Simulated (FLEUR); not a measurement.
## Magnetic state of FePt (Tetraferroplatinum) from several starts

A self-consistent run ends on one state, which hangs on the start. Several orders of FePt (Tetraferroplatinum) are started in FLEUR and their energies compared.

Main program and level: FLEUR MaX-R8.1; PBEsol; all-electron FLAPW, Dirac cores, scalar-relativistic bands.

## 1. Set-up

Symmetry: P4/mmm, No. 123, tetragonal system. The conventional cell has a = 2.724 Å, b = 2.724 Å, c = 3.720 Å, α = 90.00°, β = 90.00°, γ = 90.00°. Fe has 8 Pt at 2.68 Å and 4 Fe at 2.72 Å nearest. Pt has 8 Fe at 2.68 Å and 4 Pt at 2.72 Å nearest. Farther neighbours are not listed.

Structure file:

```xyz
2
Lattice="2.7235 0.0000 0.0000 0.0000 2.7235 0.0000 0.0000 0.0000 3.7200" Properties=species:S:1:pos:R:3 pbc="T T T"
Fe    0.0000    0.0000    0.0000
Pt    1.3618    1.3618    1.8600
```

## 2. Run 1 (ferro +)

The parallel start is the test of whether parallel moments hold.

inpgen writes inp.xml from crystal.txt; cutoffs, mixing, functional, smearing and local orbitals are then set in the file. The k list default-1 (kpts.xml, not shown) is a Γ-centred 14×14×14 mesh; where the ranks do not divide the number of points, some are split in two of half the weight.

The input, inp.xml:

```
<?xml version="1.0" encoding="UTF-8" standalone="no"?>
<fleurInput fleurInputVersion="0.39">
   <comment>
      FePt
   </comment>
   <calculationSetup>
      <cutoffs Kmax="3.6" Gmax="10.8" GmaxXC="10.8" numbands="0"/>
      <scfLoop itmax="90" minDistance="0.00002" maxIterBroyd="15" imix="Anderson" alpha="0.05" precondParam="0.0" spinf="2.0" sdNocoIR="T"/>
      <coreElectrons ctail="T" frcor="F" kcrel="1" coretail_lmax="0"/>
      <xcFunctional name="PBEs" relativisticCorrections="F"/>
      <magnetism jspins="2"/>
      <soc l_soc="F" theta="0.0" phi="0.0" spav="F"/>
      <expertModes spex="0" secvar="F"/>
      <geometryOptimization l_f="F" forcealpha="1.0" forcemix="BFGS" epsdisp="0.00001" epsforce="0.00001"/>
      <ldaU l_linMix="F" mixParam="0.05" spinf="1.0"/>
   </calculationSetup>
   <cell>
      <bzIntegration valenceElectrons="32.0" mode="hist" fermiSmearingEnergy="0.00183747">
         <kPointListSelection listName="default-1"/>
         <xi:include xmlns:xi="http://www.w3.org/2001/XInclude" href="kpts.xml"> </xi:include>
      </bzIntegration>
      <xi:include xmlns:xi="http://www.w3.org/2001/XInclude" href="sym.xml"> </xi:include>
      <bulkLattice scale="1.0">
         <bravaisMatrix>
            <row-1>    5.1466691003480998     0.0000000000000000     0.0000000000000000</row-1>
            <row-2>    0.0000000000000000     5.1466691003480998     0.0000000000000000</row-2>
            <row-3>    0.0000000000000000     0.0000000000000000     7.0297811835120001</row-3>
         </bravaisMatrix>
      </bulkLattice>
   </cell>
   <atomSpecies>
      <species name="Iron (Fe) 2.800" element="Fe" atomicNumber="26">
         <mtSphere radius="2.47" gridPoints="817" logIncrement="0.015"/>
         <atomicCutoffs lmax="10" lnonsphr="8"/>
         <electronConfig flipSpins="F">
            <coreConfig>(1s1/2) (2s1/2) (2p1/2) (2p3/2)</coreConfig>
            <valenceConfig>(3s1/2) (3p1/2) (3p3/2) (4s1/2) (3d3/2) (3d5/2)</valenceConfig>
            <stateOccupation state="(3d3/2)" spinUp="1.4" spinDown="1.0"/>
            <stateOccupation state="(3d5/2)" spinUp="3.0" spinDown="0.6"/>
         </electronConfig>
         <energyParameters s="4" p="4" d="3" f="4"/>
         <lo type="SCLO" l="0" n="3" eDeriv="0"/>
         <lo type="SCLO" l="1" n="3" eDeriv="0"/>
      </species>
      <species name="Platinum (Pt)" element="Pt" atomicNumber="78">
         <mtSphere radius="2.47" gridPoints="817" logIncrement="0.016"/>
         <atomicCutoffs lmax="10" lnonsphr="8"/>
         <electronConfig flipSpins="F">
            <coreConfig>(1s1/2) (2s1/2) (2p1/2) (2p3/2) (3s1/2) (3p1/2) (3p3/2) (4s1/2) (3d3/2) (3d5/2) (4p1/2) (4p3/2) (5s1/2) (4d3/2) (4d5/2) (4f5/2) (4f7/2)</coreConfig>
            <valenceConfig>(5p1/2) (5p3/2) (6s1/2) (5d3/2) (5d5/2)</valenceConfig>
            <stateOccupation state="(6s1/2)" spinUp="0.500000" spinDown="0.500000"/>
            <stateOccupation state="(5d3/2)" spinUp="1.800000" spinDown="1.800000"/>
            <stateOccupation state="(5d5/2)" spinUp="2.700000" spinDown="2.700000"/>
         </electronConfig>
         <energyParameters s="6" p="6" d="5" f="5"/>
         <lo type="SCLO" l="1" n="5" eDeriv="0"/>
      </species>
   </atomSpecies>
   <atomGroups>
      <atomGroup species="Iron (Fe) 2.800">
         <relPos label="                   1">.0000000000 .0000000000 .0000000000</relPos>
         <force calculate="T" relaxXYZ="TTT"/>
      </atomGroup>
      <atomGroup species="Platinum (Pt)">
         <relPos label="                   2">1.000/2.000 1.000/2.000 1.000/2.000</relPos>
         <force calculate="T" relaxXYZ="TTT"/>
      </atomGroup>
   </atomGroups>
   <output dos="F" band="F" slice="F">
      <bandDOS minEnergy="-.5*Htr" maxEnergy="0.5*Htr" sigma="0.015" storeEVData="T"/>
      <plotting iplot="0" polar="F">
         <plot TwoD="T" vec1="  1.0  0.0  0.0" vec2="  0.0  1.0  0.0" vec3="  0.0  0.0  1.0" zero="  0.0  0.0  0.0" file="plot"/>
      </plotting>
      <moessbauerParams electricFieldGradient="F" isomerShift="T" coreHyperfine="T" valenceHyperfine="T"/>
   </output>
</fleurInput>
```

The input, crystal.txt:

```
FePt
&input film=F cartesian=F /
2.72350000000  0.00000000000  0.00000000000
0.00000000000  2.72350000000  0.00000000000
0.00000000000  0.00000000000  3.72000000000
1.8897261246
1.0 1.0 1.0

2
26 0.00000000000  0.00000000000  0.00000000000 : 2.800
78 0.50000000000  0.50000000000  0.50000000000

&kpt div1=14 div2=14 div3=14 gamma=T /
```

Run with:

```
$ OMP_NUM_THREADS=1 inpgen -f crystal.txt > inpgen.log  # inp.xml is then edited as shown
$ OMP_NUM_THREADS=1 mpirun -n 4 fleur_MPI > fleur.log
```

Log:

```text
Welcome to FLEUR        (www.flapw.de)
      MaX-Release 8.1          (www.max-centre.eu)

 ========== k-point set info ==========
 Selected k-point list: default-1
 k-point list type: mesh
 14 x 14 x 14
 Number of k points: 288

 ------------Calculation Setup---------------------------
 Number of MPI-tasks      :            4
 Number of PE/node        :            4
 Number of OMP-threads    :            1
 k-points in parallel     :            4
 pe's per k-point         :            1
 No of k-point loops      :           72
 Eigenvalue solver        :       lapack
 Number of basis functions:          166
 Approximate size of matrices (H+S) per k-point:         0.000 GB
 --------------------------------------------------------
 [... lines of the core solver left out ...]
 Iteration:     1   Distance:      39.54619422 me/bohr^3
 Iteration:     2   Distance:      16.29797129 me/bohr^3
 Iteration:     3   Distance:      13.27223749 me/bohr^3
 Iteration:     4   Distance:       8.96692024 me/bohr^3
 Iteration:     5   Distance:       8.57796198 me/bohr^3
 Iteration:     6   Distance:       8.78717201 me/bohr^3
 Iteration:     7   Distance:       3.49317731 me/bohr^3
 Iteration:     8   Distance:       1.90006278 me/bohr^3
 Iteration:     9   Distance:       1.03695940 me/bohr^3
 Iteration:    10   Distance:       0.52692363 me/bohr^3
 Iteration:    11   Distance:       0.25846767 me/bohr^3
 Iteration:    12   Distance:       0.18399689 me/bohr^3
 Iteration:    13   Distance:       0.04865407 me/bohr^3
 Iteration:    14   Distance:       0.01991376 me/bohr^3
 Iteration:    15   Distance:       0.01584649 me/bohr^3
 Iteration:    16   Distance:       0.00974964 me/bohr^3
 Iteration:    17   Distance:       0.01021266 me/bohr^3
 Iteration:    18   Distance:       0.00214240 me/bohr^3
 Iteration:    19   Distance:       0.00061174 me/bohr^3
 Iteration:    20   Distance:       0.00053515 me/bohr^3
 Iteration:    21   Distance:       0.00023331 me/bohr^3
 Iteration:    22   Distance:       0.00008288 me/bohr^3
 Iteration:    23   Distance:       0.00001810 me/bohr^3

 ********************************************************************
 Run finished successfully
 Stop message:
   all done
 ********************************************************************

--- out.xml (last complete iteration) ---
<iteration numberForCurrentRun="   23" overallNumber="   23">
         <energyParameters units="Htr">
            <atomicEP atomType="1" spin="1" branch="4s" branchLowest="-2.83" branchHighest="1.54" value="0.2842419264"/>
            <atomicEP atomType="1" spin="1" branch="4p" branchLowest="-1.58" branchHighest="2.07" value="0.4211544719"/>
            <atomicEP atomType="1" spin="1" branch="3d" branchLowest="-9.99" branchHighest="0.41" value="0.3192833584"/>
            <atomicEP atomType="1" spin="1" branch="4f" branchLowest="-9.99" branchHighest="3.19" value="0.7375193865"/>
            <loAtomicEP atomType="1" spin="1" branch="3s" branchLowest="-29.44" branchHighest="-2.83" value="-2.8340963349"/>
            <loAtomicEP atomType="1" spin="1" branch="3p" branchLowest="-24.99" branchHighest="-1.58" value="-1.5912939046"/>
            <atomicEP atomType="2" spin="1" branch="6s" branchLowest="-3.21" branchHighest="1.64" value="0.2184045582"/>
            <atomicEP atomType="2" spin="1" branch="6p" branchLowest="-1.49" branchHighest="2.59" value="0.3823837209"/>
            <atomicEP atomType="2" spin="1" branch="5d" branchLowest="-10.72" branchHighest="0.56" value="0.2997154235"/>
            <atomicEP atomType="2" spin="1" branch="5f" branchLowest="-2.05" branchHighest="2.61" value="0.6716117498"/>
            <loAtomicEP atomType="2" spin="1" branch="5p" branchLowest="-18.52" branchHighest="-1.49" value="-1.5656628755"/>
            <atomicEP atomType="1" spin="2" branch="4s" branchLowest="-2.71" branchHighest="1.62" value="0.2881864180"/>
            <atomicEP atomType="1" spin="2" branch="4p" branchLowest="-1.46" branchHighest="2.15" value="0.4174410532"/>
            <atomicEP atomType="1" spin="2" branch="3d" branchLowest="-9.99" branchHighest="0.53" value="0.4098139394"/>
            <atomicEP atomType="1" spin="2" branch="4f" branchLowest="-9.99" branchHighest="3.26" value="0.7279713255"/>
            <loAtomicEP atomType="1" spin="2" branch="3s" branchLowest="-29.38" branchHighest="-2.71" value="-2.7109789093"/>
            <loAtomicEP atomType="1" spin="2" branch="3p" branchLowest="-24.95" branchHighest="-1.46" value="-1.4710513437"/>
            <atomicEP atomType="2" spin="2" branch="6s" branchLowest="-3.20" branchHighest="1.65" value="0.2142772390"/>
            <atomicEP atomType="2" spin="2" branch="6p" branchLowest="-1.48" branchHighest="2.60" value="0.3759366918"/>
            <atomicEP atomType="2" spin="2" branch="5d" branchLowest="-10.72" branchHighest="0.57" value="0.3054403111"/>
            <atomicEP atomType="2" spin="2" branch="5f" branchLowest="-2.05" branchHighest="2.62" value="0.6644722472"/>
            <loAtomicEP atomType="2" spin="2" branch="5p" branchLowest="-18.52" branchHighest="-1.48" value="-1.5551099381"/>
         </energyParameters>
         <bandgap value="0.0012055914" units="eV"/>
         <sumValenceSingleParticleEnergies value="-18.4685747914" units="Htr"/>
         <FermiEnergy value="0.4197255850" units="Htr"/>
         <valenceDensity>
            <mtCharges spin="1">
               <mtCharge atomType="1" total="9.0819311" s="1.2235269" p="3.2380688" d="4.5849062" f="0.0260920"/>
               <mtCharge atomType="2" total="7.4390712" s="0.2578625" p="3.1742570" d="3.9742048" f="0.0252486"/>
            </mtCharges>
            <mtCharges spin="2">
               <mtCharge atomType="1" total="6.1176135" s="1.2161226" p="3.2442098" d="1.6243144" f="0.0243732"/>
               <mtCharge atomType="2" total="7.0608161" s="0.2756095" p="3.2133890" d="3.5450522" f="0.0208960"/>
            </mtCharges>
            <spinDependentCharge spin="1" total="17.6421573" interstitial="1.1211550" mtSpheres="16.5210023"/>
            <spinDependentCharge spin="2" total="14.3578427" interstitial="1.1794131" mtSpheres="13.1784296"/>
            <totalCharge value="32.0000000000"/>
         </valenceDensity>
         <allElectronCharges>
            <spinDependentCharge spin="1" total="53.6421697" interstitial="1.1217507" mtSpheres="52.5204189"/>
            <spinDependentCharge spin="2" total="50.3578303" interstitial="1.1800098" mtSpheres="49.1778206"/>
            <totalCharge value="103.9999999899"/>
         </allElectronCharges>
         <magneticMomentsInMTSpheres units="muBohr">
            <globalMagMoment atomType="1" vec="0.00000   0.00000   2.96433"/>
            <localMagMoment atomType="1" vec="0.00000   0.00000   2.96433"/>
            <globalMagMoment atomType="2" vec="0.00000   0.00000   0.37827"/>
            <localMagMoment atomType="2" vec="0.00000   0.00000   0.37827"/>
         </magneticMomentsInMTSpheres>
         <moessbauerParams unitsHFF="kG" unitsIS="e/bohr^3" unitsEFG="Htr/bohr^2">
            <coreHyperfineField atomType="1" hffTotal="-740.12211" isTotal="14927.85620">
               <shell n="1" l="0" hff="-13.62550" isomerShift="13641.18209"/>
               <shell n="2" l="0" hff="-728.54782" isomerShift="1279.66980"/>
               <shell n="2" l="1" hff="2.05120" isomerShift="7.00431"/>
            </coreHyperfineField>
            <coreHyperfineField atomType="2" hffTotal="-425.17455" isTotal="2125764.20955">
               <shell n="1" l="0" hff="-3.51443" isomerShift="1762141.45799"/>
               <shell n="2" l="0" hff="-49.90263" isomerShift="261752.09307"/>
               <shell n="2" l="1" hff="3.42869" isomerShift="18248.68438"/>
               <shell n="3" l="0" hff="-1.61241" isomerShift="59707.10095"/>
               <shell n="3" l="1" hff="-2.95583" isomerShift="4664.28712"/>
               <shell n="4" l="0" hff="49.66987" isomerShift="15118.58438"/>
               <shell n="3" l="2" hff="-0.15118" isomerShift="0.00190"/>
               <shell n="4" l="1" hff="-3.25061" isomerShift="1161.15798"/>
               <shell n="5" l="0" hff="-416.23998" isomerShift="2970.84127"/>
               <shell n="4" l="2" hff="-0.38310" isomerShift="0.00050"/>
               <shell n="4" l="3" hff="-0.26295" isomerShift="0.00000"/>
            </coreHyperfineField>
            <isomerShift atomType="1" nucleusRadius="0.0000903" averageDensity="15119.05345"/>
            <isomerShift atomType="2" nucleusRadius="0.0001370" averageDensity="2125890.38822"/>
         </moessbauerParams>
         <totalEnergy value="   -19713.2393343955" units="Htr">
            <sumOfEigenvalues value="   -12058.1832483279">
               <coreElectrons value="-12039.7146735365"/>
               <valenceElectrons value="-18.4685747914"/>
            </sumOfEigenvalues>
            <densityCoulombPotentialIntegral value="-33914.2039267361"/>
            <densityEffectivePotentialIntegral value="-34449.7858383664"/>
            <chargeDenXCDenIntegral value="-406.8949438670"/>
            <FockExchangeEnergyValence value="0.0000000000"/>
            <FockExchangeEnergyCore value="0.0000000000"/>
            <atomTypeDependentContributions atomType="1">
               <electronNucleiInteractionDifferentMTs value="1520.7301373059"/>
               <MadelungTerm value="-9.7638756620"/>
            </atomTypeDependentContributions>
            <atomTypeDependentContributions atomType="2">
               <electronNucleiInteractionDifferentMTs value="23171.2242441047"/>
               <MadelungTerm value="-39.1267601264"/>
            </atomTypeDependentContributions>
            <tkbTimesEntropy value="0.0003817721"/>
            <freeEnergy value="-19713.2397161676"/>
            <extrapolationTo0K value="-19713.2395252816"/>
         </totalEnergy>
         <densityConvergence units="me/bohr^3">
            <chargeDensity spin="1" distance="0.0000091913"/>
            <chargeDensity spin="2" distance="0.0000125448"/>
            <overallChargeDensity distance="0.0000180995"/>
            <spinDensity distance="0.0000124946"/>
         </densityConvergence>
      </iteration>
```

It took 88 s on 4 MPI ranks of Arm Neoverse N1, shared host; peak memory 0.26 GiB.

This step gave:

```yaml
free_energy: -536424.5801 eV
program_s_band_gap_on_this_mesh_in_a_metal_only_a_level_spacing: 0.001206 eV
magnetization: 3.284 μB
final_state: ferromagnetic
largest_moment: 2.964 μB
```

After 23 cycles the largest moment stands at 2.96 μB.

(Continued in part 2 of 3.)

[Logs and program files are shortened in this print: banners, set-up blocks, solver, clock and traceback lines can be left out without a mark of their own.]

[Logs are printed without paths, hosts, clocks, repeated set-up lines and the standing remarks that a program may print on its own settings, such as how far it seeks lower states.]

[Hosts, paths, dates, database ids (printed as entryN), source tags and the programs' standing remarks are cut or masked in the printed files.]

[Where a cell is said to come from a database of computed structures, the database is the Materials Project.]
